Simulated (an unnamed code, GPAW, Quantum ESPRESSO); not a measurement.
# Tl8Br7Cl (Cl on 12 % of the Br sites, one arrangement): spectral function in the small cell's zone, part 3 of 6

Aim: the bands of Tl8Br7Cl (Cl on 12 % of the Br sites, one arrangement) unfolded onto the small cell's zone, to see what the second element does to them. Spin–orbit coupling is left out of the bands unless a step names it.

unnamed code, Quantum ESPRESSO 7.5 and GPAW 26.7.0; DFT, PBE, plane-wave PAW, default files, scalar-relativistic (the session's first sound run).

So far, gap on the k-mesh (eV): step 2 (unfolding onto the small cell) 2.21.

The structure was built from a prototype and need not be the compound's stable phase.

**3. The same cell in Quantum ESPRESSO**

This step: DFT, PBE, plane waves, ultrasoft GBRV pseudopotentials, scalar-relativistic (Quantum ESPRESSO 7.5).

The main run's cell is run in Quantum ESPRESSO, with other potentials, to see which digits hang on the program.

Input file scf.in:

```
&control
  calculation = 'scf'
  prefix = 'pes'
  outdir = './tmp'
  pseudo_dir = './pp'
  tprnfor = .true.
  tstress = .true.
/
&system
  ibrav = 0
  nat = 16
  ntyp = 3
  ecutwfc = 40.0
  ecutrho = 200.0
  occupations = 'smearing'
  nbnd = 107
  smearing = 'fd'
  degauss = 0.00147
/
&electrons
  conv_thr = 9.6e-08
  mixing_beta = 0.5
  electron_maxstep = 120
/
ATOMIC_SPECIES
Tl 204.3800 tl_pbe_v1.2.uspp.F.UPF
Br 79.9040 br_pbe_v1.4.uspp.F.UPF
Cl 35.4500 cl_pbe_v1.4.uspp.F.UPF
CELL_PARAMETERS angstrom
 -2.200495479 -6.208364067 0.000000000
 8.801981917 0.000000000 0.000000000
 4.400990958 0.000000000 9.879844108
ATOMIC_POSITIONS crystal
Tl 0.226435562 0.248312798 0.129246712
Tl 0.226760654 0.735266095 0.129900256
Tl 0.226760654 0.490166350 0.620099745
Tl 0.226435562 1.002559509 0.620753288
Tl 0.776048013 0.007002042 0.375000000
Tl 0.760452542 0.502480402 0.375000000
Tl 0.774829779 0.256019575 0.875476275
Tl 0.774829779 0.756495851 0.874523725
Br 0.270256718 0.879713288 0.375000000
Cl 0.276674457 0.381635479 0.375000000
Br 0.267893637 0.126915747 0.879999713
Br 0.267893637 0.631915459 0.870000287
Br 0.730394523 0.370291250 0.125469516
Br 0.731969980 0.869916390 0.125632608
Br 0.731969980 0.620548997 0.624367392
Br 0.730394523 0.120760766 0.624530484
K_POINTS automatic
4 4 4 0 0 0
```

On the command line:

```
OMP_NUM_THREADS=1 mpirun -n 8 pw.x -nk 8 -in scf.in > scf.out
```

The log of the run:

```text
Program PWSCF v.7.5 starts

     This program is part of the open-source Quantum ESPRESSO suite
     for quantum simulation of materials; please cite
         "P. Giannozzi et al., J. Phys.:Condens. Matter 21 395502 (2009);
         "P. Giannozzi et al., J. Phys.:Condens. Matter 29 465901 (2017);
         "P. Giannozzi et al., J. Chem. Phys. 152 154105 (2020);
          URL
     in publications or presentations arising from this work. More details at

     Parallel version (MPI & OpenMP), running on       8 processor cores
     Number of MPI processes:                 8
     Threads/MPI process:                     1

     MPI processes distributed on     1 nodes
     15420 MiB available memory on the printing compute node when the environment starts

     Current dimensions of program PWSCF are:
     Max number of different atomic species (ntypx) = 10
     Max number of k-points (npk) =  40000
     Max angular momentum in pseudopotentials (lmaxx) =  4

     K-points division:     npool     =       8
     Subspace diagonalization in iterative solution of the eigenvalue problem:
     a serial algorithm will be used

     G-vector sticks info
     --------------------
     sticks:   dense  smooth     PW     G-vecs:    dense   smooth      PW
     Sum        3105    2481    709               173927   124449   18869

     Using Slab Decomposition

     bravais-lattice index     =            0
     lattice parameter (alat)  =      12.4473  a.u.
     unit-cell volume          =    3643.3789 (a.u.)^3
     number of atoms/cell      =           16
     number of atomic types    =            3
     number of electrons       =       160.00
     number of Kohn-Sham states=          107
     kinetic-energy cutoff     =      40.0000  Ry
     charge density cutoff     =     200.0000  Ry
     scf convergence threshold =      9.6E-08
     mixing beta               =       0.5000
     number of iterations used =            8  plain     mixing
     Exchange-correlation=  SLA  PW   PBX  PBC
                           (   1   4   3   4   0   0   0)

     celldm(1)=  12.447252  celldm(2)=   0.000000  celldm(3)=   0.000000
     celldm(4)=   0.000000  celldm(5)=   0.000000  celldm(6)=   0.000000

     crystal axes: (cart. coord. in units of alat)
               a(1) = (  -0.334076  -0.942546   0.000000 )
               a(2) = (   1.336306   0.000000   0.000000 )
               a(3) = (   0.668153   0.000000   1.499945 )

     reciprocal axes: (cart. coord. in units 2 pi/alat)
               b(1) = (  0.000000 -1.060956  0.000000 )
               b(2) = (  0.748332 -0.265239 -0.333345 )
               b(3) = ( -0.000000  0.000000  0.666691 )

     PseudoPot. # 1 for Tl read from file:
     ./pp/tl_pbe_v1.2.uspp.F.UPF
     Pseudo is Ultrasoft + core correction, Zval = 13.0
     Generated by new atomic code, or converted to UPF format
     Using radial grid of  899 points,  6 beta functions with:
                l(1) =   0
                l(2) =   0
                l(3) =   1
                l(4) =   1
                l(5) =   2
                l(6) =   2
     Q(r) pseudized with  6 coefficients,  rinner =    1.100   1.100   1.100
                                                       1.100   1.100

     PseudoPot. # 2 for Br read from file:
     ./pp/br_pbe_v1.4.uspp.F.UPF
     Pseudo is Ultrasoft + core correction, Zval =  7.0
     Generated by new atomic code, or converted to UPF format
     Using radial grid of  879 points,  6 beta functions with:
                l(1) =   0
                l(2) =   0
                l(3) =   1
                l(4) =   1
                l(5) =   2
                l(6) =   2
     Q(r) pseudized with  8 coefficients,  rinner =    1.100   1.100   1.100
                                                       1.100   1.100

     PseudoPot. # 3 for Cl read from file:
     ./pp/cl_pbe_v1.4.uspp.F.UPF
     Pseudo is Ultrasoft + core correction, Zval =  7.0
     Generated by new atomic code, or converted to UPF format
     Using radial grid of  909 points,  6 beta functions with:
                l(1) =   0
                l(2) =   0
                l(3) =   1
                l(4) =   1
                l(5) =   2
                l(6) =   2
     Q(r) pseudized with  8 coefficients,  rinner =    1.300   1.300   1.300
                                                       1.300   1.300

     atomic species   valence    mass     pseudopotential
     Tl               13.00   204.38000     Tl( 1.00)
     Br                7.00    79.90400     Br( 1.00)
     Cl                7.00    35.45000     Cl( 1.00)

     No symmetry found

   Cartesian axes

     site n.     atom                  positions (alat units)
         1        Tl     tau(   1) = (   0.3425316  -0.2134259   0.1938630  )
         2        Tl     tau(   2) = (   0.9935782  -0.2137323   0.1948433  )
         3        Tl     tau(   3) = (   0.9935782  -0.2137323   0.9301158  )
         4        Tl     tau(   4) = (   1.6788374  -0.2134259   0.9310961  )
         5        Tl     tau(   5) = (   0.0006548  -0.7314609   0.5624795  )
         6        Tl     tau(   6) = (   0.6679755  -0.7167615   0.5624795  )
         7        Tl     tau(   7) = (   0.6682201  -0.7303127   1.3131666  )
         8        Tl     tau(   8) = (   1.3363729  -0.7303127   1.3117379  )
         9        Br     tau(   9) = (   1.3358369  -0.2547294   0.5624795  )
        10        Cl     tau(  10) = (   0.6681086  -0.2607784   0.5624795  )
        11        Br     tau(  11) = (   0.6680756  -0.2525021   1.3199516  )
        12        Br     tau(  12) = (   1.3362285  -0.2525021   1.3049530  )
        13        Br     tau(  13) = (   0.3346475  -0.6884304   0.1881974  )
        14        Br     tau(  14) = (   1.0018822  -0.6899154   0.1884421  )
        15        Br     tau(  15) = (   1.0018821  -0.6899154   0.9365170  )
        16        Br     tau(  16) = (   0.3346475  -0.6884304   0.9367617  )

     number of k points=    36  Fermi-Dirac smearing, width (Ry)=  0.0015
                       cart. coord. in units 2pi/alat
        k(    1) = (   0.0000000   0.0000000   0.0000000), wk =   0.0312500
        k(    2) = (   0.0000000   0.0000000   0.1666727), wk =   0.0625000
        k(    3) = (   0.0000000  -0.0000000  -0.3333455), wk =   0.0312500
        k(    4) = (   0.1870829  -0.0663098  -0.0833364), wk =   0.0625000
        k(    5) = (   0.1870829  -0.0663098  -0.4166818), wk =   0.0625000
        k(    6) = (  -0.3741659   0.1326195   0.1666727), wk =   0.0312500
        k(    7) = (  -0.3741659   0.1326195   0.3333455), wk =   0.0625000
[...]
3.1744   3.2608   3.2684   3.4125   3.6624   3.7122   4.1837   4.3131
     7.7054   7.7235   8.0085   8.0764   8.1418   8.1540   8.5352   8.5777
     8.8929   9.0128   9.0962   9.2204   9.2792   9.8091   9.8643   9.9608
    10.1964  10.2765  10.3476  10.5514  10.6925  10.8223  10.9241  11.3904
    11.8058  12.4150  12.6828

          k = 0.0000 0.0000 0.1667 ( 15560 PWs)   bands (ev):

    -9.2810  -9.1752  -9.1290  -9.0881  -9.0737  -9.0367  -9.0020  -8.9708
    -5.5565  -5.5333  -5.5203  -5.5167  -5.5097  -5.5036  -5.4977  -5.4854
    -5.4838  -5.4767  -5.4689  -5.4643  -5.4575  -5.4522  -5.4485  -5.4465
[...]
11.3305  12.6909  12.8216

          k = 0.0000-0.0000-0.3333 ( 15534 PWs)   bands (ev):

[...]
11.9295  11.9869  12.9817

          k = 0.1871-0.0663-0.0833 ( 15588 PWs)   bands (ev):

[...]
11.9896  12.6988  12.7862

          k = 0.1871-0.0663-0.4167 ( 15550 PWs)   bands (ev):

[...]
12.1230  12.8481  12.9912

          k =-0.3742 0.1326 0.1667 ( 15586 PWs)   bands (ev):

[...]
12.5918  12.6149  13.2526

          k =-0.3742 0.1326 0.3333 ( 15596 PWs)   bands (ev):

[...]
12.8317  12.8810  12.9540

          k = 0.0000-0.2652 0.0000 ( 15574 PWs)   bands (ev):

[...]
11.3179  12.0689  12.0777

          k = 0.0000-0.2652 0.1667 ( 15565 PWs)   bands (ev):

[...]
11.7866  11.9165  12.4155

          k = 0.0000-0.2652-0.3333 ( 15562 PWs)   bands (ev):

[...]
12.0800  12.1071  12.2379

          k = 0.1871-0.3315-0.0833 ( 15570 PWs)   bands (ev):

[...]
11.9116  12.4294  12.5040

          k = 0.1871-0.3315-0.4167 ( 15563 PWs)   bands (ev):

[...]
12.4371  12.6055  12.8436

          k =-0.3742-0.1326 0.1667 ( 15562 PWs)   bands (ev):

[...]
12.5493  12.5836  12.6455

          k =-0.3742-0.1326 0.3333 ( 15591 PWs)   bands (ev):

[...]
12.3573  12.6905  12.7147

          k =-0.3742-0.1326-0.0000 ( 15562 PWs)   bands (ev):

[...]
12.6128  12.6444  12.9060

          k =-0.1871-0.1989 0.0833 ( 15564 PWs)   bands (ev):

[...]
12.0182  12.1519  12.5240

          k =-0.1871-0.1989 0.2500 ( 15572 PWs)   bands (ev):

[...]
k = 0.0000 0.5305 0.0000 ( 15540 PWs)   bands (ev):

[...]
k = 0.0000 0.5305 0.1667 ( 15542 PWs)   bands (ev):

[...]
k = 0.0000 0.5305-0.3333 ( 15524 PWs)   bands (ev):

[...]
k = 0.1871 0.4642-0.0833 ( 15546 PWs)   bands (ev):

[...]
k = 0.1871 0.4642-0.4167 ( 15539 PWs)   bands (ev):

[...]
k =-0.3742 0.6631 0.1667 ( 15538 PWs)   bands (ev):

[...]
k =-0.3742 0.6631 0.3333 ( 15557 PWs)   bands (ev):

[...]
k =-0.1871 0.0663-0.0833 ( 15588 PWs)   bands (ev):

[...]
k =-0.1871 0.0663-0.4167 ( 15550 PWs)   bands (ev):

[...]
k = 0.3742-0.1326 0.1667 ( 15586 PWs)   bands (ev):

[...]
k = 0.0000 0.2652 0.1667 ( 15565 PWs)   bands (ev):

[...]
k =-0.1871 0.3315-0.0833 ( 15570 PWs)   bands (ev):

[...]
11.9115  12.4294  12.5039

          k =-0.1871 0.3315-0.4167 ( 15563 PWs)   bands (ev):

[...]
12.4371  12.6053  12.8432

          k = 0.3742 0.1326 0.1667 ( 15562 PWs)   bands (ev):

[...]
12.5493  12.5836  12.6455

          k = 0.1871 0.1989 0.0833 ( 15564 PWs)   bands (ev):

[...]
12.0182  12.1519  12.5240

          k = 0.1871 0.1989 0.2500 ( 15572 PWs)   bands (ev):

[...]
12.0755  12.2616  12.2866

          k =-0.1871-0.4642-0.0833 ( 15546 PWs)   bands (ev):

[...]
11.8104  12.5454  12.7249

          k =-0.1871-0.4642-0.4167 ( 15539 PWs)   bands (ev):

[...]
12.4313  12.7305  12.9199

          k = 0.3742-0.6631 0.1667 ( 15538 PWs)   bands (ev):

[...]
-5.3881  -5.3846  -5.3783  -5.3726  -5.3694  -5.3602  -5.3492  -5.3461
    -0.7345  -0.6692  -0.5214  -0.4979  -0.1835  -0.1505   0.2251   0.2730
     2.0228   2.0670   2.2386   2.3014   2.4714   2.5249   2.5749   2.6588
     2.8289   2.9177   2.9732   3.0331   3.1230   3.1839   3.2107   3.2495
     3.5605   3.5802   3.6954   3.7536   3.8849   3.9408   3.9767   3.9811
     7.5338   7.5700   7.8040   7.8418   7.8689   7.9130   7.9832   8.0461
     8.5981   8.6232   9.0823   9.2196   9.2986   9.3567   9.4517   9.6236
    10.2506  10.3029  10.3585  10.3710  10.4209  10.4770  10.8621  10.8975
    12.5208  12.5747  12.5972

     the Fermi energy is     4.8475 ev

!    total energy              =   -1521.95833546 Ry
     estimated scf accuracy    <       0.00000006 Ry
     smearing contrib. (-TS)   =      -0.00000000 Ry
     internal energy E=F+TS    =   -1521.95833546 Ry

     The total energy is F=E-TS. E is the sum of the following terms:
     one-electron contribution =    -295.45894545 Ry
     hartree contribution      =     248.93655622 Ry
     xc contribution           =    -688.92834002 Ry
     ewald contribution        =    -786.50760621 Ry

     convergence has been achieved in   9 iterations

     negative rho (up, down):  4.105E-01 0.000E+00

     Forces acting on atoms (cartesian axes, Ry/au):

     atom    1 type  1   force =    -0.00010715    0.00008650   -0.00041723
     atom    2 type  1   force =     0.00008846    0.00048110   -0.00011654
     atom    3 type  1   force =     0.00009041    0.00048055    0.00011307
     atom    4 type  1   force =    -0.00011011    0.00008777    0.00041766
     atom    5 type  1   force =    -0.00017997    0.00029103    0.00000536
     atom    6 type  1   force =     0.00019099   -0.00003260    0.00000447
     atom    7 type  1   force =     0.00000370   -0.00009267    0.00009262
     atom    8 type  1   force =    -0.00000330   -0.00008862   -0.00010026
     atom    9 type  2   force =     0.00018093   -0.00047564   -0.00000167
     atom   10 type  3   force =    -0.00014251   -0.00029410   -0.00000008
     atom   11 type  2   force =     0.00000253    0.00020470    0.00001401
     atom   12 type  2   force =    -0.00000450    0.00020611   -0.00001221
     atom   13 type  2   force =    -0.00012776   -0.00043149   -0.00006796
     atom   14 type  2   force =     0.00012344    0.00000394    0.00017485
     atom   15 type  2   force =     0.00013390    0.00000245   -0.00017173
     atom   16 type  2   force =    -0.00013906   -0.00042904    0.00006566

     Total force =     0.001428     Total SCF correction =     0.000938
     SCF correction compared to forces is large: reduce conv_thr to get better values

     Computing stress (Cartesian axis) and pressure

     negative rho (up, down):  4.105E-01 0.000E+00
          total   stress  (Ry/bohr**3)                   (kbar)     P=        3.11
   0.00001763   0.00000020  -0.00000000            2.59        0.03       -0.00
   0.00000020   0.00002317   0.00000000            0.03        3.41        0.00
  -0.00000000   0.00000000   0.00002254           -0.00        0.00        3.32

     XML data file, charge density, pseudopotentials, collected wavefunctions

     Called by init_run:

     Called by electrons:

     Called by c_bands:

     Called by *egterg:

     Called by h_psi:

     General routines

     Parallel routines

=------------------------------------------------------------------------------=
   JOB DONE.
=------------------------------------------------------------------------------=
```

Numbers from this step:

```
free energy       : -20707.2981 eV
Fermi energy      : 4.848 eV
pressure          : 0.311 GPa
gap on the k-mesh : 2.217 eV
```

At this level the gap is 2.22 eV on the k-mesh of the self-consistent run, which can miss the band edges.

(Part 3 of 6 ends here.)

[Logs are printed without paths, hosts, clocks, repeated set-up lines and the standing remarks that a program may print on its own settings, such as how far it seeks lower states.]

[Hosts, paths, dates, database ids (printed as entryN), source tags and the programs' standing remarks are cut or masked in the printed files.]

[Maps of the electrostatic potential energy from the unnamed code leave out the sawtooth potential of an applied field or a dipole correction, so their vacuum need not be flat; work functions include it.]
